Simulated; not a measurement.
**From HSE06 to G0W0: BaTiO3 (Barioperovskite)**

Aim: the quasiparticle gap of BaTiO3 (Barioperovskite), starting from HSE06.

Calculated with the unnamed code; HSE06, then G0W0 on it, plane waves, PAW.

**1. Starting point**

Symmetry: Amm2, No. 38, orthorhombic system. The conventional cell has a = 3.986 Å, b = 5.674 Å, c = 5.690 Å, α = 90.00°, β = 90.00°, γ = 90.00°. Ba has 12 O at 2.77 to 2.92 Å nearest. Nearest to Ti lie 6 O at 1.93 to 2.09 Å. Nearest to O lie 2 Ti at 2.00 Å and 4 Ba at 2.77 to 2.92 Å. Nearest to O lie 2 Ti at 1.93 to 2.09 Å and 4 Ba at 2.81 to 2.84 Å. Farther neighbours and most contacts between anions are not listed.

Structure file:

```cif
data_structure
_symmetry_space_group_name_H-M 'P 1'
_symmetry_Int_Tables_number 1
_cell_length_a 3.9855
_cell_length_b 4.0178
_cell_length_c 4.0178
_cell_angle_alpha 89.834
_cell_angle_beta 90.000
_cell_angle_gamma 90.000
_cell_volume 64.34
loop_
_atom_site_label
_atom_site_type_symbol
_atom_site_fract_x
_atom_site_fract_y
_atom_site_fract_z
_atom_site_occupancy
Ba1 Ba 0.00000 0.00000 0.00000 1
Ti2 Ti 0.50000 0.51240 0.51240 1
O3 O 0.00000 0.48740 0.48740 1
O4 O 0.50000 0.50524 0.99184 1
O5 O 0.50000 0.99184 0.50524 1
```

The cell and positions come from the Crystallography Open Database and are kept as given unless a step says otherwise. Spin-orbit coupling is left out unless a step names it.

The logs state that the PAW files were generated under PBE.

**2. HSE06 levels on the mesh and at listed points**

HSE06 mixes in a quarter of exact exchange at short range.

This step: DFT, HSE06, plane waves, PAW; PAW set soft_1.

The input, input.yaml:

```yaml
crystal:
  lattice:
    - [3.9855, 0.0, 0.0]
    - [0.0, 2.8369, 2.84515]
    - [0.0, -2.8369, 2.84515]
  atoms:
    - { symbol: Ba, position: [0.0, 0.0, 0.0] }
    - { symbol: Ti, position: [0.5, 0.5124, 0.5124] }
    - { symbol: O, position: [0.0, 0.4874, 0.4874] }
    - { symbol: O, position: [0.5, 0.50524, 0.99184] }
    - { symbol: O, position: [0.5, 0.99184, 0.50524] }
kpoints:
  mp_grid: { grid: [4, 4, 4] }
  band_path:
    path:
      - [0.0, 0.0, 0.0]
      - [0.0, 0.5, 0.5]
      - [0.5, 0.0, 0.0]
      - [0.5, 0.49855227, -0.49855227]
      - [0.5, 0.50144773, 0.49855227]
    npoints: 1
hamiltonian:
  xc: hse06
  pseudopotentials: { kind: paw, paw: { folder: soft_1 } }
scf:
  occupations: { method: fixed }
  n_extra_bands: 5
output:
  eigenvalues: true
```

Launch:

```bash
$ dft run input.yaml --threads 4 --pin off --max-ram 138240MiB --backend cuda --events-out ev --progress --plain --runs-dir out --devices 1 --max-vram 26GiB
```

Numbers of over 12 decimals in the logs are rounded to 6 here.

Log:

```text
scf.n_extra_bands = 5 over 20 filled bands (N_el = 40.0): the run solves 25 bands
GPUs: using 1 of 1 available (devices: 1).
Engine: dft, x86_64-unknown-linux-gnu
Pseudopotentials: kind: paw
Pseudopotential: Ba, paw, valence charge 10, recommended cutoff 420 eV (normal), soft_1/Ba.paw
Pseudopotential: Ti, paw, valence charge 12, recommended cutoff 420 eV (normal), soft_1/Ti.paw
Pseudopotential: O, paw, valence charge 6, recommended cutoff 420 eV (normal), soft_1/O.paw
Functional definition: HSE06
  parameter a = 0.25
  parameter omega = 0.11/bohr
  exchange = pbe_x - a*pbe_x_sr(omega) + a*exact_x_sr(omega)
  correlation = pbe_c
davidson cushion auto → on  (no smearing: the cushion is to keep the highest requested band from converging to the state above it; pin scf.eigensolver.cushion to override)
device memory: the entry about to start is reckoned to put 0.7 GiB on a device that reports 63.9 GiB free (of which the cap on the GPU budget leaves the run 26.0 GiB)
GPU FFT provider: cuFFT
GPU libraries: cuBLAS 13.8.2, cuFFT 12.4.0, cuSOLVER 12.3.4
Crystal: 5 atoms, lattice volume = 64.337 Å³
Basis set: ecut = 420 eV, 1249 PW (Γ)
Bands: 25, of which v1, the nominal top of the filled ones, is band 20 counted from 1 (19 counted from 0)
Symmetry: 4 space group operations
Space group: Amm2 (ITA 38), of the structure as read, at distance tolerance 4.0e-5 Å
k-points: 21 of 64 (time reversal used)
Non-local potential: Ba, projectors of the file, l = 0: 3, l = 1: 2, l = 2: 2, l = 3: 2
Non-local potential: Ti, projectors of the file, l = 0: 3, l = 1: 2, l = 2: 3, l = 3: 1
Non-local potential: O, projectors of the file, l = 0: 2, l = 1: 2, l = 2: 1
PAW form: soft (Blöchl's): semilocal exchange-correlation on the pseudo side does not see the compensation charge
PAW frozen core: Ba, regenerated for the run's functional, and the local potential with it (the file was generated under x = pbe(κ = 0.804, μ = 0.219515), c = pbe(β = 0.066725))
PAW frozen core: Ti, regenerated for the run's functional, and the local potential with it (the file was generated under x = pbe(κ = 0.804, μ = 0.219515), c = pbe(β = 0.066725))
PAW frozen core: O, regenerated for the run's functional, and the local potential with it (the file was generated under x = pbe(κ = 0.804, μ = 0.219515), c = pbe(β = 0.066725))
PAW one-centre angular grid: Ba, 194 points (default); XC on 64 Gauss nodes
PAW one-centre angular grid: Ti, 590 points (default); XC on 64 Gauss nodes
PAW one-centre angular grid: O, 110 points (default); XC on 96 Gauss nodes
Initial density: superposition of atomic densities (chi_scale 0.1, normalization cell, long waves kept (reshape's long-wave potential 0.00 eV rms))
Initial wavefunctions: pseudopotential atomic-orbital guess
GPU buffer pool allocated for 19683 grid points (all kernels)
GPU transforms: local potential and band sums: pruned to the plane-wave sphere, on 27×27×27
Functional: x = pbe(κ = 0.804, μ = 0.219515), c = pbe(β = 0.066725), warm-up for x = pbe(κ = 0.804, μ = 0.219515) + 0.25 (exact − pbe) at short range (hse, ω = 0.207870 Å⁻¹), c = pbe(β = 0.066725); HSE06 as pw.x's `hse` composes it (authors' and Libxc's form: `xc: wpbeh`)
SCF iter   1: F=—  HF=-10159.904855 eV  |F-HF|=—  |Δ(HF+E_count)|=         —  Δρ=4.83e-2  dr2=1.74e0  ethr=1.00e-1  ⟨swp⟩=4.6  Hψ=1561  notcnv=0
preconditioner: auto → none  [insulator: Δε(μ)=2.402 eV  Ē_g=11.668 eV  n_scr=18 (ndim 8)  ℏωp=25.4 eV  f_vac=0.000]
SCF iter   2: F=—  HF=-10159.773424 eV  |F-HF|=—  |Δ(HF+E_count)|=   1.31e-1  Δρ=3.55e-2  dr2=8.24e-1  ethr=4.34e-3  ⟨swp⟩=4.3  Hψ=1632  notcnv=0
SCF iter   3: F=—  HF=-10159.786794 eV  |F-HF|=—  |Δ(HF+E_count)|=   1.34e-2  Δρ=2.88e-2  dr2=6.30e-1  ethr=2.06e-3  ⟨swp⟩=4.2  Hψ=1434  notcnv=0  defer=2
SCF iter   4: F=—  HF=-10159.723064 eV  |F-HF|=—  |Δ(HF+E_count)|=   6.37e-2  Δρ=1.15e-2  dr2=9.64e-2  ethr=1.57e-3  ⟨swp⟩=2.0  Hψ=1155  notcnv=0
iter 5 solved again at ethr=5.20e-6 eV; its pass at ethr=2.41e-4 eV (dr2=2.08e-3 eV) is discarded
SCF iter   5: F=—  HF=-10159.729567 eV  |F-HF|=—  |Δ(HF+E_count)|=   6.50e-3  Δρ=2.25e-3  dr2=2.00e-3  ethr=5.20e-6  ⟨swp⟩=5.3  Hψ=2820  notcnv=0  defer=3
SCF iter   6: F=—  HF=-10159.731525 eV  |F-HF|=—  |Δ(HF+E_count)|=   1.96e-3  Δρ=8.66e-4  dr2=4.29e-4  ethr=5.01e-6  ⟨swp⟩=3.0  Hψ=1346  notcnv=0
SCF iter   7: F=-10159.731503 eV  HF=-10159.731544 eV  |F-HF|=4.09e-5  |Δ(HF+E_count)|=   1.95e-5  Δρ=3.56e-4  dr2=6.55e-5  ethr=1.07e-6  ⟨swp⟩=3.2  Hψ=1355  notcnv=0
SCF 1 stopped early in 7 iterations: F = -10159.731503 eV  dr2 = 6.55e-5
  greatest PAW one-centre occupation: 0.999 electrons in one spin orbital (limit 2), on the Ti atom at site 1 (counted from 0), in its partial waves of l = 0
device memory: the entry about to start is reckoned to put 1.3 GiB (of the 1.4 GiB reckoned in all, the device holds 0.1 GiB already) on a device that reports 63.9 GiB free (of which the cap on the GPU budget leaves the run 25.9 GiB)
GPU FFT provider: cuFFT
GPU libraries: cuBLAS 13.8.2, cuFFT 12.4.0, cuSOLVER 12.3.4
Initial density: handed on by an earlier stage of this run
Initial wavefunctions: those handed on with the density
GPU buffer pool allocated for 19683 grid points (all kernels)
GPU transforms: local potential and band sums: pruned to the plane-wave sphere, on 27×27×27
Functional: x = pbe(κ = 0.804, μ = 0.219515) + 0.25 (exact − pbe) at short range (hse, ω = 0.207870 Å⁻¹), c = pbe(β = 0.066725); HSE06 as pw.x's `hse` composes it (authors' and Libxc's form: `xc: wpbeh`)
Exchange kernel: α = 0.2500, screened, ω = 0.2079 Å⁻¹, Wigner–Seitz truncation, v(0) = 1034.9686 eV·Å³, q-mesh 4×4×4, nearest image of the exchange supercell L = 15.94 Å, pair-density grid 20×20×20, without the augmentation charges, whose exchange is taken in its separable form by FFT convolution over the k-point mesh (sized by the pseudopotential files, 27×27×27 at the most), smooth part of the exact exchange by density-matrix convolution in up to 2.70 GiB of GPU memory as planned if the GPU has room (build and FFT work areas not counted)
Frozen-core exchange: fock
SCF iter   1: F=—  HF=-10163.787751 eV  |F-HF|=—  |Δ(HF+E_count)|=         —  Δρ=2.95e-2  dr2=8.56e-1  ethr=1.64e-6  ⟨swp⟩=8.4  Hψ=3038  notcnv=0
preconditioner: auto → none  [insulator: Δε(μ)=4.176 eV  Ē_g=14.780 eV  n_scr=18 (ndim 8)  ℏωp=26.2 eV  f_vac=0.000]
SCF iter   2: F=—  HF=-10163.687378 eV  |F-HF|=—  |Δ(HF+E_count)|=   1.00e-1  Δρ=2.99e-2  dr2=6.47e-1  ethr=1.64e-6  ⟨swp⟩=8.1  Hψ=2814  notcnv=0  defer=20
[...]
SCF iter   5: F=—  HF=-10163.596945 eV  |F-HF|=—  |Δ(HF+E_count)|=   1.04e-3  Δρ=1.31e-3  dr2=1.72e-3  ethr=1.64e-6  ⟨swp⟩=3.6  Hψ=1592  notcnv=0
SCF iter   6: F=—  HF=-10163.601976 eV  |F-HF|=—  |Δ(HF+E_count)|=   5.03e-3  Δρ=2.08e-3  dr2=3.35e-3  ethr=1.64e-6  ⟨swp⟩=4.1  Hψ=1793  notcnv=0
SCF iter   7: F=—  HF=-10163.601285 eV  |F-HF|=—  |Δ(HF+E_count)|=   6.91e-4  Δρ=4.26e-4  dr2=1.79e-4  ethr=1.64e-6  ⟨swp⟩=4.0  Hψ=1544  notcnv=0
SCF iter   8: F=—  HF=-10163.601444 eV  |F-HF|=—  |Δ(HF+E_count)|=   1.59e-4  Δρ=5.68e-4  dr2=2.38e-4  ethr=3.27e-7  ⟨swp⟩=3.0  Hψ=1238  notcnv=0
SCF iter   9: F=-10163.601390 eV  HF=-10163.601393 eV  |F-HF|=3.63e-6  |Δ(HF+E_count)|=   5.02e-5  Δρ=7.15e-5  dr2=1.77e-5  ethr=3.27e-7  ⟨swp⟩=3.0  Hψ=1344  notcnv=0
SCF 2 stopped early in 9 iterations: F = -10163.601390 eV  dr2 = 1.77e-5
hybrid outer 1: dexx = +3.001e-2 eV, tail = 8.54e-5 eV
GPU FFT provider: cuFFT
GPU libraries: cuBLAS 13.8.2, cuFFT 12.4.0, cuSOLVER 12.3.4
GPU buffer pool allocated for 19683 grid points (all kernels)
GPU transforms: local potential and band sums: pruned to the plane-wave sphere, on 27×27×27
Exchange kernel: α = 0.2500, screened, ω = 0.2079 Å⁻¹, Wigner–Seitz truncation, v(0) = 1034.9686 eV·Å³, q-mesh 4×4×4, nearest image of the exchange supercell L = 15.94 Å, pair-density grid 20×20×20, without the augmentation charges, whose exchange is taken in its separable form by FFT convolution over the k-point mesh (sized by the pseudopotential files, 27×27×27 at the most), smooth part of the exact exchange by density-matrix convolution in up to 2.70 GiB of GPU memory as planned if the GPU has room (build and FFT work areas not counted)
Frozen-core exchange: fock
SCF iter   1: F=—  HF=-10163.600676 eV  |F-HF|=—  |Δ(HF+E_count)|=         —  Δρ=8.81e-5  dr2=5.34e-6  ethr=1.07e-6  ⟨swp⟩=3.0  Hψ=1231  notcnv=0
preconditioner: auto → none  [insulator: Δε(μ)=3.312 eV  Ē_g=13.989 eV  n_scr=18 (ndim 8)  ℏωp=26.2 eV  f_vac=0.000]
iter 2 solved again at ethr=4.86e-10 eV; its pass at ethr=1.03e-8 eV (dr2=1.94e-7 eV) is discarded
SCF iter   2: F=—  HF=-10163.600676 eV  |F-HF|=—  |Δ(HF+E_count)|=   2.57e-7  Δρ=3.09e-5  dr2=5.45e-7  ethr=4.86e-10  ⟨swp⟩=3.1  Hψ=2916  notcnv=0
SCF iter   3: F=—  HF=-10163.600679 eV  |F-HF|=—  |Δ(HF+E_count)|=   2.45e-6  Δρ=2.74e-5  dr2=4.44e-7  ethr=4.85e-10  ⟨swp⟩=4.2  Hψ=1851  notcnv=0  defer=1
SCF iter   4: F=-10163.600679 eV  HF=-10163.600679 eV  |F-HF|=2.21e-9  |Δ(HF+E_count)|=   1.06e-7  Δρ=2.92e-6  dr2=6.84e-9  ethr=4.85e-10  ⟨swp⟩=3.1  Hψ=1494  notcnv=0
SCF 3 converged in 4 iterations: F = -10163.600679 eV  dr2 = 6.84e-9
hybrid outer 2: dexx = +2.191e-6 eV, tail = 5.05e-8 eV, Δε = 2.43e-3 eV (about 6.23e-5 eV left of the loop's levels)
device memory: the entry about to start is reckoned to put 0.4 GiB on a device that reports 58.6 GiB free (of which the cap on the GPU budget leaves the run 26.0 GiB)
NSCF: frozen V_eff on 5 k-points
hybrid SCF converged: 2 outer / 13 inner (+7 warm-up), last move |dexx| = 2.19e-6 eV, tail = 5.05e-8 eV
Stability not checked: this state was not tested for a lower state beside it, because the functional holds exact exchange (a hybrid, or Hartree-Fock), whose exchange loop this test does not read (fock_operator; see scf.lower_state_search)
Free energy (F): -10163.600678 eV
Frozen-core exchange: fock
Harris-Foulkes:  -10163.600678 eV  (|F-HF|=2.21e-9)
Internal energy: -10163.600678 eV  (E = F + TS)
E sigma→0 (E₀):  -10163.600678 eV
Fermi energy:    9.203120 eV
--- Per-component energies (eV) ---
  E_band       = -226.375274
  E_kinetic    = 948.375342
  E_local      = -2169.575574  (includes V_loc(G=0)·N_el)
  E_nonlocal   = 299.904032
  E_hartree    = 831.877760
  E_xc         = -427.556935
  E_vxc        = -441.440854  (∫ρ·V_xc dr)
  E_exx        = -116.963659  (= α·E_x^exact, valence–valence)
  E_paw        = -6714.006742  (= ΣΔE_a)
  E_vpaw       = -293.469104  (= ΣTr[D̂ρ^β])
  E_aug_tail   = 0.002174  (compensation charges beyond the density's cutoff)
  E_ewald      = -2815.256928
  E_core_change = -0.400148  (= ΣΔE_core)
  E_smearing   = -0.000000  (= −TS)
  E_closure    = 0.000000  (closes the sum)
  Σ components = -10163.600678   (vs F -10163.600678, Δ=0.00e0)
--- Band table (eV; the first three rows and the last of 21) ---
  k-point 0: bands = [... 16 lower, 8.0128, 8.9197, 9.0013, 9.0463, 12.5161, 12.5759, 12.7237, 14.6429, ... 1 higher]
  k-point 1: bands = [... 16 lower, 7.7071, 7.9252, 8.6264, 8.7160, 12.6776, 13.5000, 13.5570, 14.6806, ... 1 higher]
  k-point 2: bands = [... 16 lower, 7.2820, 7.4773, 8.3769, 8.4437, 12.7518, 14.3583, 14.3881, 14.6774, ... 1 higher]
  k-point 20: bands = [... 16 lower, 6.7426, 9.1507, 9.1901, 9.2031, 15.0931, 15.1458, 15.1610, 17.5077, ... 1 higher]
```

Run time: 23 s. Hardware: 1 × NVIDIA H100 80GB HBM3 (shared by 3 runs) with 4 threads of AMD EPYC 7R13 (Zen 3), shared host; peak memory 1.2 GiB.

Numbers from this step:

| Property | Result |
| --- | --- |
| gap | 3.313 eV |
| valence top at | A_0 |
| conduction bottom at | Γ |
| least direct gap | 3.470 eV |
| exact-exchange fraction | 0.25 |

Over mesh and listed points the gap is 3.313 eV, from k = (0.500, 0.499, -0.499) to k = Γ. The least direct gap found is 3.470 eV, at k = Γ.

(Continued in part 2 of 3.)

[Paths, hosts, dates, memory and timing lines, banners, echoed tables and standing remarks are left out of the program output.]

[Logs are printed without paths, hosts, clocks, repeated set-up lines and the standing remarks that a program may print on its own settings, such as how far it seeks lower states.]

[Runs of the session that timed out or met a known fault of the program may be left out.]

[Cells called generated may have been cut or substituted from an entry of the Crystallography Open Database or the Materials Project.]

[Hosts, paths, dates, database ids (printed as entryN), source tags and the programs' standing remarks are cut or masked in the printed files.]

[Where an RPA ε∞ is given, it is that of the G0W0 mesh and is not shown converged in it. Names of k-points follow the symmetry that the program found, which can be lower than the space group named. Band edges on a path are those of the sampled points; other points can move an edge, and change direct to indirect where valleys lie close.]

[Hybrid gaps are those of their k-mesh and are not shown converged in it.]
